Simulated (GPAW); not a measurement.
# Work function of 1T-SbSeBr monolayer at several levels

How far do functional and basis move the work function of 1T-SbSeBr monolayer? Where a layer proves gapped, the work function hangs on where the smearing puts the Fermi level, and the band edges take its place.

Main program and level: GPAW 26.7.0; GPAW, PAW setups; layer in a repeated cell with vacuum, relaxation of atoms and in-plane cell, in the first sound run; inputs show where later runs differ.

## Step 1: The structure

The cell holds 3 atoms: 1 Br, 1 Sb and 1 Se. Cell: a = 4.120 Å, b = 4.120 Å, c = 18.907 Å, α = 90.0°, β = 90.0°, γ = 120.0°. Vacuum lies along c.

## Step 2: Relaxing the atoms

Forces are removed first; all later runs use this geometry.

The input, run.py:

```python
import json
import numpy as np
from ase import Atoms
from ase.filters import FrechetCellFilter
from ase.optimize import BFGS
from gpaw import GPAW, PW

slab = Atoms(
    ['Br', 'Sb', 'Se'],
    positions=[
        [2.06000, 1.18934, 8.00000],
        [0.00000, 0.00000, 9.51336],
        [-0.00000, 2.37868, 10.90690]],
    cell=[[4.12, 0.0, 0.0], [-2.06, 3.56802, 0.0], [0.0, 0.0, 18.9069]],
    pbc=[True, True, True])

slab.calc = GPAW(mode=PW(600), xc='PBE', kpts={'size': (9, 9, 1), 'gamma': True},
                 occupations={'name': 'fermi-dirac', 'width': 0.05}, nbands='160%',
                 convergence={'density': 1e-05}, maxiter=200,
                 symmetry={'tolerance': 1e-3}, txt='slab.txt')
result = {}
# The in-plane cell is free; stress needs a cell that repeats along all three vectors
path = []
opt = BFGS(FrechetCellFilter(slab, mask=[1, 1, 0, 0, 0, 1]), maxstep=0.2)
opt.attach(lambda: path.append((slab.get_potential_energy(), slab.positions.tolist(), slab.get_forces().tolist())))
result['relaxed'] = bool(opt.run(fmax=0.02, steps=45))
result['path'] = path
result['cell'] = slab.cell.tolist()
print('in-plane lattice', slab.cell.cellpar().round(4)[[0, 1, 5]])
energy = slab.get_potential_energy()
fermi = slab.calc.get_fermi_level()
v = slab.calc.get_electrostatic_potential().mean((0, 1)) - fermi
n = slab.calc.get_pseudo_density().mean((0, 1))
L = slab.cell[2, 2]
z = np.arange(len(v)) * L / len(v)
low, high = slab.positions[:, 2].min(), slab.positions[:, 2].max()
below, above = np.interp([low - 5.8, high + 5.8], z, v)
slopes = [np.interp(x, z, np.gradient(v, z)) for x in (low - 5.8, high + 5.8)]
eps = np.array([[slab.calc.get_eigenvalues(k, s) for k in range(len(slab.calc.get_ibz_k_points()))]
                for s in range(slab.calc.get_number_of_spins())]) - fermi
top, bottom = eps[eps < 0].max(), eps[eps > 0].min()
dipole = slab.get_dipole_moment()[2]
print(f'energy {energy:.4f} eV, Fermi level {fermi:.4f} eV, dipole {dipole:.5f} e A')
print(f'potential 5.8 A off the faces, from the Fermi level: lower {below:.4f} eV, upper {above:.4f} eV')
print(f'slope of the potential there: lower {slopes[0]:.5f}, upper {slopes[1]:.5f} eV/A')
print(f'nearest levels on the mesh: {top:.4f} and {bottom:.4f} eV')
print('magnetic moment', round(slab.get_magnetic_moment(), 3))
result.update(energy=energy, fermi=fermi, dipole=dipole, below=below, above=above, slopes=slopes, edges=[top, bottom],
              z=z.tolist(), v=v.tolist(), n=n.tolist(), positions=slab.positions.tolist(),
              forces=slab.get_forces(apply_constraint=False).tolist(), moments=slab.get_magnetic_moments().tolist())
json.dump(result, open('result.json', 'w'))
```

Run with:

```
OMP_NUM_THREADS=1 OPENBLAS_NUM_THREADS=1 python run.py
```

The program printed:

```text
Step          Energy          fmax
BFGS:    0      -10.456288        1.750318
BFGS:    1      -10.540284        1.484133
BFGS:    2      -10.739136        0.414841
BFGS:    3      -10.749720        0.306435
BFGS:    4      -10.757578        0.368707
BFGS:    5      -10.772106        0.398496
BFGS:    6      -10.791583        0.329814
BFGS:    7      -10.806961        0.198230
BFGS:    8      -10.812994        0.089392
BFGS:    9      -10.813577        0.040564
BFGS:   10      -10.813638        0.026442
BFGS:   11      -10.813679        0.011274
in-plane lattice [  4.0738   4.0738 120.    ]
energy -10.8137 eV, Fermi level -2.1406 eV, dipole 0.05394 e A
potential 5.8 A off the faces, from the Fermi level: lower 5.4164 eV, upper 5.2770 eV
slope of the potential there: lower 0.03584, upper 0.03586 eV/A
nearest levels on the mesh: -0.6421 and 0.5427 eV
magnetic moment 0.0
```

Elapsed: 10 min, on 1 thread of Arm Neoverse V1, shared host; peak memory 0.41 GiB.

This step gave:

```
dipole along the normal                    : 0.05394 e·Å
levels nearest the Fermi level on the mesh : -0.6421, 0.5427 eV from the Fermi level
```

Electrostatic potential energy of an electron (without an applied field's), less the Fermi level, planar mean against z:

| z (Å) | electrostatic potential energy of an electron (without an applied field's), less the Fermi level, planar mean (eV) |
| --- | --- |
| 0.0 | 5.35 |
| 0.5 | 5.37 |
| 1.0 | 5.38 |
| 1.5 | 5.40 |
| 2.0 | 5.42 |
| 2.5 | 5.44 |
| 3.0 | 5.46 |
| 3.5 | 5.47 |
| 4.0 | 5.49 |
| 4.5 | 5.51 |
| 5.0 | 5.52 |
| 5.5 | 5.51 |
| 6.0 | 5.39 |
| 6.5 | 4.73 |
| 7.0 | 1.55 |
| 7.5 | -7.44 |
| 8.0 | -6.55 |
| 8.5 | -0.679 |
| 9.0 | -4.67 |
| 9.5 | -13.9 |
| 10.0 | -9.18 |
| 10.5 | -4.80 |
| 11.0 | -11.9 |
| 11.5 | -5.39 |
| 12.0 | 2.40 |
| 12.5 | 4.50 |
| 13.0 | 5.00 |
| 13.5 | 5.12 |
| 14.0 | 5.16 |
| 14.5 | 5.19 |
| 15.0 | 5.21 |
| 15.5 | 5.23 |
| 16.0 | 5.24 |
| 16.5 | 5.26 |
| 17.0 | 5.28 |
| 17.5 | 5.30 |
| 18.0 | 5.32 |
| 18.5 | 5.33 |

The pseudo valence density, planar mean oscillates, so the rows of the table below give means over windows of 1 Å about each position, cut where the curve ends. Its maxima inside the range that stand out by 2 % of the span (Å: e/Å³): 8.1: 0.305, 9.6: 1.10, 11.6: 0.259. Its minima: 8.8: 0.225, 11.2: 0.164.

Table of pseudo valence density, planar mean by z; means over each step:

z (Å), pseudo valence density, planar mean (e/Å³) and a bar:
```
        4       0.00 
        5       0.00 
        6       0.01 #
        7       0.18 ########
        8       0.28 #############
        9       0.44 #####################
       10       0.64 ##############################
       11       0.25 ############
       12       0.13 ######
       13       0.01 
       14       0.00 
       15       0.00
```

The relaxation lowered the energy of the cell by 0.357 eV (energies extrapolated to zero smearing; the optimiser's log prints free energies). The largest force left on a free atom is 0.011 eV/Å.

## Step 3: The slab's potential

The work function is the vacuum plateau of the electrostatic potential less the Fermi level; a dipole layer lets the two faces have plateaus of their own.

This step: GPAW, PAW setups; slab in vacuum (GPAW 26.7.0).

The cell differs from the one that the last finished run ended in (c 18.907 → 19.418 Å).

Edit run.py of step 2 so:

```diff
@@ -3,4 +3,2 @@
 from ase import Atoms
-from ase.filters import FrechetCellFilter
-from ase.optimize import BFGS
 from gpaw import GPAW, PW
@@ -10,21 +8,14 @@
     positions=[
-        [2.06000, 1.18934, 8.00000],
-        [0.00000, 0.00000, 9.51336],
-        [-0.00000, 2.37868, 10.90690]],
-    cell=[[4.12, 0.0, 0.0], [-2.06, 3.56802, 0.0], [0.0, 0.0, 18.9069]],
-    pbc=[True, True, True])
+        [2.03688, 1.17599, 8.00000],
+        [0.00000, 0.00000, 9.88844],
+        [-0.00000, 2.35198, 11.41798]],
+    cell=[[4.07376, 0.0, 0.0], [-2.03688, 3.52797, 0.0], [0.0, 0.0, 19.418]],
+    pbc=[True, True, False])
 
-slab.calc = GPAW(mode=PW(600), xc='PBE', kpts={'size': (9, 9, 1), 'gamma': True},
+slab.calc = GPAW(mode=PW(400), xc='PBE', kpts={'size': (9, 9, 1), 'gamma': True},
                  occupations={'name': 'fermi-dirac', 'width': 0.05}, nbands='160%',
                  convergence={'density': 1e-05}, maxiter=200,
+                 poissonsolver={'dipolelayer': 'xy'},
                  symmetry={'tolerance': 1e-3}, txt='slab.txt')
 result = {}
-# The in-plane cell is free; stress needs a cell that repeats along all three vectors
-path = []
-opt = BFGS(FrechetCellFilter(slab, mask=[1, 1, 0, 0, 0, 1]), maxstep=0.2)
-opt.attach(lambda: path.append((slab.get_potential_energy(), slab.positions.tolist(), slab.get_forces().tolist())))
-result['relaxed'] = bool(opt.run(fmax=0.02, steps=45))
-result['path'] = path
-result['cell'] = slab.cell.tolist()
-print('in-plane lattice', slab.cell.cellpar().round(4)[[0, 1, 5]])
 energy = slab.get_potential_energy()
```

The program printed:

```text
energy -10.6743 eV, Fermi level -2.2273 eV, dipole 0.03882 e A
potential 5.8 A off the faces, from the Fermi level: lower 5.5940 eV, upper 5.1072 eV
slope of the potential there: lower -0.00005, upper 0.00006 eV/A
nearest levels on the mesh: -0.6436 and 0.5443 eV
magnetic moment 0.0
```

It took 26 s on 1 thread; peak memory 0.22 GiB.

This step gave:

| Property | Result |
| --- | --- |
| dipole along the normal | 0.03882 e·Å |
| levels nearest the Fermi level on the mesh | -0.6436, 0.5443 eV from the Fermi level |
| upper work function | 5.107 eV |
| lower work function | 5.594 eV |
| upper ionisation energy | 5.751 eV |

Electrostatic potential energy of an electron (without an applied field's), less the Fermi level, planar mean against z:

z (Å), electrostatic potential energy of an electron (without an applied field's), less the Fermi level, planar mean (eV) and a bar from the least value:
```
      0.0        5.4 ##############################
      0.5        5.6 ##############################
      1.0        5.6 ##############################
      1.5        5.6 ##############################
      2.0        5.6 ##############################
      2.5        5.6 ##############################
      3.0        5.6 ##############################
      3.5        5.6 ##############################
      4.0        5.6 ##############################
      4.5        5.6 ##############################
      5.0        5.6 ##############################
      5.5        5.6 ##############################
      6.0        5.5 ##############################
      6.5        5.3 #############################
      7.0        4.0 ############################
      7.5       -1.6 ###################
      8.0       -9.5 #######
      8.5       -3.2 ################
      9.0       -1.2 ####################
      9.5       -8.8 ########
     10.0      -13.8 
     10.5       -6.0 ############
     11.0       -6.9 ###########
     11.5      -11.8 ###
     12.0       -1.2 ####################
     12.5        3.6 ###########################
     13.0        4.8 #############################
     13.5        5.0 #############################
     14.0        5.1 #############################
     14.5        5.1 #############################
     15.0        5.1 #############################
     15.5        5.1 #############################
     16.0        5.1 #############################
     16.5        5.1 #############################
     17.0        5.1 #############################
     17.5        5.1 #############################
     18.0        5.1 #############################
     18.5        5.1 #############################
     19.0        5.1 #############################
```

Pseudo valence density, planar mean against z:

| z (Å) | pseudo valence density, planar mean (e/Å³) |
| --- | --- |
| 0.00 | 0 |
| 0.43 | 0 |
| 1.08 | 1.2e-6 |
| 1.51 | 1.2e-6 |
| 2.16 | 0 |
| 2.59 | 0 |
| 3.02 | 0 |
| 3.67 | 3.7e-6 |
| 4.10 | 1.0e-5 |
| 4.75 | 6.8e-5 |
| 5.18 | 2.7e-4 |
| 5.61 | 0.00106 |
| 6.26 | 0.00840 |
| 6.69 | 0.0337 |
| 7.34 | 0.202 |
| 7.77 | 0.280 |
| 8.20 | 0.290 |
| 8.85 | 0.230 |
| 9.28 | 0.290 |
| 9.92 | 1.10 |
| 10.36 | 0.464 |
| 11.00 | 0.328 |
| 11.44 | 0.154 |
| 11.87 | 0.257 |
| 12.51 | 0.0676 |
| 12.95 | 0.0194 |
| 13.59 | 0.00281 |
| 14.02 | 7.9e-4 |
| 14.46 | 2.2e-4 |
| 15.10 | 3.4e-5 |
| 15.53 | 9.5e-6 |
| 16.18 | 2.4e-6 |
| 16.61 | 1.3e-6 |
| 17.04 | 0 |
| 17.69 | 0 |
| 18.12 | 0 |
| 18.77 | 0 |
| 19.20 | 0 |

The layer is gapped, so the Fermi level lies somewhere inside the gap, set by smearing and numerics, and these work functions are no property of the material; the band edges below the vacuum level are. The potential is flat to 5.8e-5 eV/Å where it is read, so the vacuum is wide enough.

## Step 4: OptPBE vdW: xc = "optPBE-vdW"

The same geometry under optPBE-vdW, to see how far the functional moves the levels against the vacuum (the van der Waals functionals take revPBE setups).

Edit run.py of step 3 so:

```diff
@@ -14,3 +14,3 @@
 
-slab.calc = GPAW(mode=PW(400), xc='PBE', kpts={'size': (9, 9, 1), 'gamma': True},
+slab.calc = GPAW(mode=PW(400), xc='optPBE-vdW', kpts={'size': (9, 9, 1), 'gamma': True},
                  occupations={'name': 'fermi-dirac', 'width': 0.05}, nbands='160%',
```

The program printed:

```text
energy -49.6689 eV, Fermi level -2.3667 eV, dipole 0.03902 e A
potential 5.8 A off the faces, from the Fermi level: lower 5.7906 eV, upper 5.3013 eV
slope of the potential there: lower -0.00005, upper 0.00006 eV/A
nearest levels on the mesh: -0.6680 and 0.5689 eV
magnetic moment 0.0
```

Wall time 37 s (1 thread); peak memory 0.4 GiB.

This step gave:

| Property | Result |
| --- | --- |
| dipole along the normal | 0.03902 e·Å |
| levels nearest the Fermi level on the mesh | -0.6680, 0.5689 eV from the Fermi level |
| upper work function | 5.301 eV |
| lower work function | 5.791 eV |
| upper ionisation energy | 5.969 eV |

The electrostatic potential energy of an electron (without an applied field's), less the Fermi level, planar mean by z:

z (Å), electrostatic potential energy of an electron (without an applied field's), less the Fermi level, planar mean (eV) and a bar from the least value:
```
      0.0        5.5 ##############################
      0.5        5.8 ##############################
      1.0        5.8 ##############################
      1.5        5.8 ##############################
      2.0        5.8 ##############################
      2.5        5.8 ##############################
      3.0        5.8 ##############################
      3.5        5.8 ##############################
      4.0        5.8 ##############################
      4.5        5.8 ##############################
      5.0        5.8 ##############################
      5.5        5.8 ##############################
      6.0        5.7 ##############################
      6.5        5.4 #############################
      7.0        4.1 ###########################
      7.5       -1.5 ###################
      8.0       -9.4 #######
      8.5       -3.2 ################
      9.0       -1.2 ###################
      9.5       -8.8 ########
     10.0      -13.9 
     10.5       -6.0 ############
     11.0       -6.9 ###########
     11.5      -11.8 ###
     12.0       -1.1 ####################
     12.5        3.7 ###########################
     13.0        4.9 #############################
     13.5        5.2 #############################
     14.0        5.3 #############################
     14.5        5.3 #############################
     15.0        5.3 #############################
     15.5        5.3 #############################
     16.0        5.3 #############################
     16.5        5.3 #############################
     17.0        5.3 #############################
     17.5        5.3 #############################
     18.0        5.3 #############################
     18.5        5.3 #############################
     19.0        5.3 #############################
```

The pseudo valence density, planar mean oscillates, so the rows of the table below give means over windows of 1 Å about each position, cut where the curve ends. Its maxima inside the range that stand out by 2 % of the span (Å: e/Å³): 8.4: 0.305, 9.9: 1.10, 11.9: 0.257. Its minima: 9.1: 0.226, 11.4: 0.154.

The pseudo valence density, planar mean by z; means over each step:

| z (Å) | pseudo valence density, planar mean (e/Å³) |
| --- | --- |
| 4 | 1.4e-5 |
| 5 | 3.0e-4 |
| 6 | 0.00615 |
| 7 | 0.110 |
| 8 | 0.279 |
| 9 | 0.288 |
| 10 | 0.768 |
| 11 | 0.289 |
| 12 | 0.182 |
| 13 | 0.0243 |
| 14 | 0.00145 |
| 15 | 9.0e-5 |

Force by atom:

| atom | x (eV/Å) | y (eV/Å) | z (eV/Å) | size |
| --- | --- | --- | --- | --- |
| Br1 | 0.000 | 0.000 | -0.177 | 0.177 |
| Sb2 | 0.000 | 0.000 | -0.053 | 0.053 |
| Se3 | 0.000 | 0.000 | 0.232 | 0.232 |

The highest filled level lies 0.668 eV under the Fermi level, so the ionisation energy from the upper face is 5.301 + 0.668 = 5.969 eV, against 5.751 eV in the base run.

## Step 5: Self-consistent run: xc = "revPBE"

The same geometry under revPBE, to see how far the functional moves the levels against the vacuum.

Edit run.py of step 4 so:

```diff
@@ -14,3 +14,3 @@
 
-slab.calc = GPAW(mode=PW(400), xc='optPBE-vdW', kpts={'size': (9, 9, 1), 'gamma': True},
+slab.calc = GPAW(mode=PW(400), xc='revPBE', kpts={'size': (9, 9, 1), 'gamma': True},
                  occupations={'name': 'fermi-dirac', 'width': 0.05}, nbands='160%',
```

The program printed:

```text
energy -9.9274 eV, Fermi level -2.1139 eV, dipole 0.03903 e A
potential 5.8 A off the faces, from the Fermi level: lower 5.4785 eV, upper 4.9890 eV
slope of the potential there: lower -0.00005, upper 0.00006 eV/A
nearest levels on the mesh: -0.6709 and 0.5708 eV
magnetic moment 0.0
```

Run time: 26 s. Hardware: 1 thread; peak memory 0.22 GiB.

This step gave:

- dipole along the normal: 0.03903 e·Å
- levels nearest the Fermi level on the mesh: -0.6709, 0.5708 eV from the Fermi level
- upper work function: 4.989 eV
- lower work function: 5.479 eV
- upper ionisation energy: 5.660 eV

The highest filled level lies 0.671 eV under the Fermi level, so the ionisation energy from the upper face is 4.989 + 0.671 = 5.660 eV, against 5.751 eV in the base run.

## Step 6: Self-consistent run: xc = "RPBE"

The same geometry under RPBE, to see how far the functional moves the levels against the vacuum.

Edit run.py of step 5 so:

```diff
@@ -14,3 +14,3 @@
 
-slab.calc = GPAW(mode=PW(400), xc='revPBE', kpts={'size': (9, 9, 1), 'gamma': True},
+slab.calc = GPAW(mode=PW(400), xc='RPBE', kpts={'size': (9, 9, 1), 'gamma': True},
                  occupations={'name': 'fermi-dirac', 'width': 0.05}, nbands='160%',
```

The program printed:

```text
energy -9.8486 eV, Fermi level -2.1009 eV, dipole 0.03927 e A
potential 5.8 A off the faces, from the Fermi level: lower 5.4770 eV, upper 4.9845 eV
slope of the potential there: lower -0.00005, upper 0.00006 eV/A
nearest levels on the mesh: -0.6775 and 0.5775 eV
magnetic moment 0.0
```

Wall time 26 s (1 thread); peak memory 0.22 GiB.

This step gave:

| Item | Value |
| --- | --- |
| dipole along the normal | 0.03927 e·Å |
| levels nearest the Fermi level on the mesh | -0.6775, 0.5775 eV from the Fermi level |
| upper work function | 4.985 eV |
| lower work function | 5.477 eV |
| upper ionisation energy | 5.662 eV |

The highest filled level lies 0.678 eV under the Fermi level, so the ionisation energy from the upper face is 4.985 + 0.678 = 5.662 eV, against 5.751 eV in the base run.

[end of part 1 of 2]

[Logs are printed without paths, hosts, clocks, repeated set-up lines and the standing remarks that a program may print on its own settings, such as how far it seeks lower states.]

[Hosts, paths, dates, database ids (printed as entryN), source tags and the programs' standing remarks are cut or masked in the printed files.]
